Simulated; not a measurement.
**W(100) with 4 layers of random W-Al, 2x2: scattering by chemical disorder**

Wanted: resistance against the alloy's length, first W(100) with 4 layers of random W-Al, 2x2.

Program: an electronic-structure code. Level of theory: plane-wave DFT, PBE, PAW files; ballistic transport by layer matching (Landauer), zero bias; PAW set soft_1. Results are calculated unless marked as measured.

Report form: the programs' logs are mostly left out.

## (1) The starting structure

The cell holds 56 atoms: 44 W and 12 Al. Its edges and angles: a = 6.330 Å, b = 6.330 Å, c = 22.154 Å, α = 90.0°, β = 90.0°, γ = 90.0°. It derives from W. Regions: lead, 40 atoms (40 W); scattering region, 16 atoms (12 Al and 4 W). The structure is stacked along c, and the current runs across the ab planes.

## (2) With 4 alloy layers

In 4 layers a share of 0.75 of the sites is given to Al at random. The layers about the cell's end stay perfect and serve as the lead. Energies from -0.05 to 0.05 eV in steps of 0.05 eV are too few for the program's thermal sum, so it prints no conductance; for a metal the transmission near the Fermi level serves, at a fraction of the cost.

Input file input.yaml:

```yaml
crystal:
  lattice:
    - [6.3296, 0.0, 0.0]
    - [0.0, 6.3296, 0.0]
    - [0.0, 0.0, 22.1536]
  atoms:
    - { symbol: W, position: [0.0, 0.0, 0.0357142857] }
    - { symbol: W, position: [0.0, 0.5, 0.0357142857] }
    - { symbol: W, position: [0.5, 0.0, 0.0357142857] }
    - { symbol: W, position: [0.5, 0.5, 0.0357142857] }
    - { symbol: W, position: [0.25, 0.25, 0.1071428571] }
    - { symbol: W, position: [0.25, 0.75, 0.1071428571] }
    - { symbol: W, position: [0.75, 0.25, 0.1071428571] }
    - { symbol: W, position: [0.75, 0.75, 0.1071428571] }
[... 44 atom lines left out ...]
    - { symbol: W, position: [0.25, 0.25, 0.9642857143] }
    - { symbol: W, position: [0.25, 0.75, 0.9642857143] }
    - { symbol: W, position: [0.75, 0.25, 0.9642857143] }
    - { symbol: W, position: [0.75, 0.75, 0.9642857143] }
kpoints:
  mp_grid: { grid: [4, 4, 1] }
hamiltonian:
  xc: pbe
  pseudopotentials: { kind: paw, paw: { folder: soft_1 } }
scf:
  occupations: { method: fermi_dirac, width: 0.1 }
output:
  transmission: { leads: [[0, 4]], kmesh: [8, 8], e_range: [-0.05, 0.05], de: 0.05 }
  write_potential: true
  write_density: true
  volumetric_format: npy
```

Started as:

```
dft run input.yaml --threads 4 --pin off --max-ram 15360MiB --backend cpu --events-out ev --progress --plain --runs-dir out
```

Run time: 7.5 min. Hardware: 4 threads of Arm Neoverse V2, shared host; peak memory 6.7 GiB; 25 min of CPU time.

This step gave:

```yaml
free_energy: -463430.0275 eV
energy_at_zero_smearing: -463429.6086 eV
fermi_energy: 19.33 eV
cell_area: 40.06 Å²
transmission_per_spin_nearest_the_fermi_level: 1.099
open_channels_per_spin_nearest_the_fermi_level: 5.031
step_of_the_lead_s_potential: 27.5 meV
```

Per spin. Table of transmission, zone mean by energy, zero at the Fermi level:

```csv
energy (eV),"transmission, zone mean"
-0.0500,1.01
0.0000,1.10
0.0500,1.04
```

Per spin. The open channels, zone mean, lead by energy, zero at the Fermi level:

```csv
energy (eV),"open channels, zone mean, lead"
-0.0500,4.66
0.0000,5.03
0.0500,5.66
```

Transmission over k1 and k2. At 0.0000 eV from the Fermi level.

Values, 8 rows by 8 columns:
```
1.00 0.07 1.11 0.87 1.38 0.99 1.24 0.68
0.68 1.11 0.25 0.56 1.11 1.03 1.01 1.24
1.22 0.87 0.56 1.47 2.46 1.94 1.03 0.99
1.13 1.38 1.11 2.46 2.67 2.46 1.11 1.38
1.22 0.99 1.03 1.94 2.46 1.47 0.56 0.87
0.68 1.24 1.01 1.03 1.11 0.56 0.25 1.11
1.00 0.68 1.24 0.99 1.38 0.87 1.11 0.07
0.00 1.00 0.68 1.22 1.13 1.22 0.68 1.00
```
Columns: k1 (b1) from -0.5 to 0.375; rows upwards: k2 (b2) from -0.5 to 0.375.

Open channels over k1 and k2. At 0.0000 eV from the Fermi level.

Ten even steps from '_' (0.0) to '@' (14.0):
```
..__::::--::::__
..::..--++--..::
::::--@@@@@@--::
::--++@@@@@@++--
::::--@@@@@@--::
..::..--++--..::
..__::::--::::__
__....::::::....
```
Columns: k1 (b1) from -0.5 to 0.375; rows upwards: k2 (b2) from -0.5 to 0.375.

Over the solved energies the transmission per spin lies between 1.01 and 1.10, out of 5.11 channels of the lead on average (up to 5.66). The log calls the step of a lead's potential too much.

## (3) With 8 alloy layers

In 8 layers a share of 0.75 of the sites is given to Al at random. A fresh draw is used; the growth of the resistance with length is what counts.

System of this step: W(100) with 8 layers of random W-Al, 2x2. The cell holds 72 atoms: 48 W and 24 Al. Its edges and angles: a = 6.330 Å, b = 6.330 Å, c = 28.483 Å, α = 90.0°, β = 90.0°, γ = 90.0°. It derives from W. Regions: lead, 40 atoms (40 W); scattering region, 32 atoms (8 W and 24 Al). The structure is stacked along c, and the current runs across the ab planes.

Input file input.yaml:

```yaml
crystal:
  lattice:
    - [6.3296, 0.0, 0.0]
    - [0.0, 6.3296, 0.0]
    - [0.0, 0.0, 28.4832]
  atoms:
    - { symbol: W, position: [0.0, 0.0, 0.0277777778] }
    - { symbol: W, position: [0.0, 0.5, 0.0277777778] }
    - { symbol: W, position: [0.5, 0.0, 0.0277777778] }
    - { symbol: W, position: [0.5, 0.5, 0.0277777778] }
    - { symbol: W, position: [0.25, 0.25, 0.0833333333] }
    - { symbol: W, position: [0.25, 0.75, 0.0833333333] }
    - { symbol: W, position: [0.75, 0.25, 0.0833333333] }
    - { symbol: W, position: [0.75, 0.75, 0.0833333333] }
[... 60 atom lines left out ...]
    - { symbol: W, position: [0.25, 0.25, 0.9722222222] }
    - { symbol: W, position: [0.25, 0.75, 0.9722222222] }
    - { symbol: W, position: [0.75, 0.25, 0.9722222222] }
    - { symbol: W, position: [0.75, 0.75, 0.9722222222] }
kpoints:
  mp_grid: { grid: [4, 4, 1] }
hamiltonian:
  xc: pbe
  pseudopotentials: { kind: paw, paw: { folder: soft_1 } }
scf:
  occupations: { method: fermi_dirac, width: 0.1 }
output:
  transmission: { leads: [[0, 4]], kmesh: [8, 8], e_range: [-0.05, 0.05], de: 0.05 }
  write_potential: true
  write_density: true
  volumetric_format: npy
```

The job ended after 18 min (4 threads; peak memory 9.5 GiB).

This step gave:

```
free energy                                   : -511421.8942 eV
energy at zero smearing                       : -511421.3088 eV
Fermi energy                                  : 17.64 eV
transmission per spin nearest the Fermi level : 0.8673
step of the lead's potential                  : 15.8 meV
```

Per spin. Table of transmission, zone mean by energy, zero at the Fermi level:

```csv
energy (eV),"transmission, zone mean"
-0.0500,0.842
0.0000,0.867
0.0500,0.832
```

Over the solved energies the transmission per spin lies between 0.832 and 0.867, out of 5.11 channels of the lead on average (up to 5.66).

## (4) With 12 alloy layers

In 12 layers a share of 0.75 of the sites is given to Al at random. A fresh draw is used; the growth of the resistance with length is what counts.

System of this step: W(100) with 12 layers of random W-Al, 2x2. The cell holds 88 atoms: 52 W and 36 Al. Cell: a = 6.330 Å, b = 6.330 Å, c = 34.813 Å, α = 90.0°, β = 90.0°, γ = 90.0°. It derives from W. Regions: lead, 40 atoms (40 W); scattering region, 48 atoms (36 Al and 12 W). The structure is stacked along c, and the current runs across the ab planes.

Input file input.yaml:

```yaml
crystal:
  lattice:
    - [6.3296, 0.0, 0.0]
    - [0.0, 6.3296, 0.0]
    - [0.0, 0.0, 34.8128]
  atoms:
    - { symbol: W, position: [0.0, 0.0, 0.0227272727] }
    - { symbol: W, position: [0.0, 0.5, 0.0227272727] }
    - { symbol: W, position: [0.5, 0.0, 0.0227272727] }
    - { symbol: W, position: [0.5, 0.5, 0.0227272727] }
    - { symbol: W, position: [0.25, 0.25, 0.0681818182] }
    - { symbol: W, position: [0.25, 0.75, 0.0681818182] }
    - { symbol: W, position: [0.75, 0.25, 0.0681818182] }
    - { symbol: W, position: [0.75, 0.75, 0.0681818182] }
[... 76 atom lines left out ...]
    - { symbol: W, position: [0.25, 0.25, 0.9772727273] }
    - { symbol: W, position: [0.25, 0.75, 0.9772727273] }
    - { symbol: W, position: [0.75, 0.25, 0.9772727273] }
    - { symbol: W, position: [0.75, 0.75, 0.9772727273] }
kpoints:
  mp_grid: { grid: [4, 4, 1] }
hamiltonian:
  xc: pbe
  pseudopotentials: { kind: paw, paw: { folder: soft_1 } }
scf:
  occupations: { method: fermi_dirac, width: 0.1 }
output:
  transmission: { leads: [[0, 4]], kmesh: [8, 8], e_range: [-0.05, 0.05], de: 0.05 }
  write_potential: true
  write_density: true
  volumetric_format: npy
```

Elapsed: 19 min, on 4 threads; peak memory 11 GiB; 75 min of CPU time.

This step gave:

```yaml
free_energy: -559414.3946 eV
energy_at_zero_smearing: -559413.6325 eV
fermi_energy: 16.52 eV
transmission_per_spin_nearest_the_fermi_level: 0.6159
step_of_the_lead_s_potential: 14.6 meV
```

Per spin. Table of transmission, zone mean by energy, zero at the Fermi level:

```csv
energy (eV),"transmission, zone mean"
-0.0500,0.566
0.0000,0.616
0.0500,0.559
```

Over the solved energies the transmission per spin lies between 0.559 and 0.616, out of 5.14 channels of the lead on average (up to 5.66).

## (5) The fit

This step: plane-wave DFT, PBE, PAW files; ballistic transport by layer matching (Landauer), zero bias; residual resistivity from the slope of the area resistance, atoms on the host's lattice; PAW set soft_1.

Numbers from this step:

```
resistivity           : 315.2 µΩ cm
intercept             : 1.647 fΩ m²
scatter about the fit : 0.3855 fΩ m²
```

Resistance, by row:

```csv
run,length (Å),T,channels N,RA (fΩ m²)
n4,6.33,1.05,5.115,3.915
n8,12.66,0.8472,5.115,5.092
n12,18.99,0.5802,5.135,7.905
```

The area resistance by length of the alloy:

```csv
length of the alloy (Å),area resistance (fΩ m²)
6.33,3.91
12.66,5.09
18.99,7.90
```

The area resistance goes from 3.9 to 7.9 fΩ m² between 6.3 and 19.0 Å, a slope of 315 µΩ cm.

By hand from the end points: (7.905 − 3.915) fΩ m² / (18.99 − 6.33) Å = 315 µΩ cm, since 1 fΩ m² per Å is 1000 µΩ cm.

## (6) What came out

```yaml
resistivity_from_the_slope: 315 µΩ cm
area_resistance_over_6p33_a: 3.91 fΩ m²
area_resistance_over_12p7_a: 5.09 fΩ m²
area_resistance_over_19p0_a: 7.90 fΩ m²
```

In words: The slope gives 315 µΩ cm. The points scatter by 0.39 fΩ m² about the line, with one random draw a length in a 2x2 cell, so the slope is a rough value. Read with a model of isotropic scattering on a spherical Fermi surface and the lead's 0.99×10¹⁵ S/m², this slope means a mean free path near 2.4 Å (a rough figure, since the alloy's own channel count differs); over these lengths the model's slope is within 3 % of its bulk resistivity, though a free path of a few ångströms strains the picture. The atoms sit on the host's lattice, so scattering by size misfit is left out. With 75 % of Al, whose own structure is another, this is a hypothetical phase. Spin-orbit coupling is left out, which matters for W. A lead's potential steps by up to 28 meV from period to period, which the log calls too much, so longer leads could move the result.

[Logs are printed without paths, hosts, clocks, repeated set-up lines and the standing remarks that a program may print on its own settings, such as how far it seeks lower states.]

[Hosts, paths, dates, database ids (printed as entryN), source tags and the programs' standing remarks are cut or masked in the printed files.]
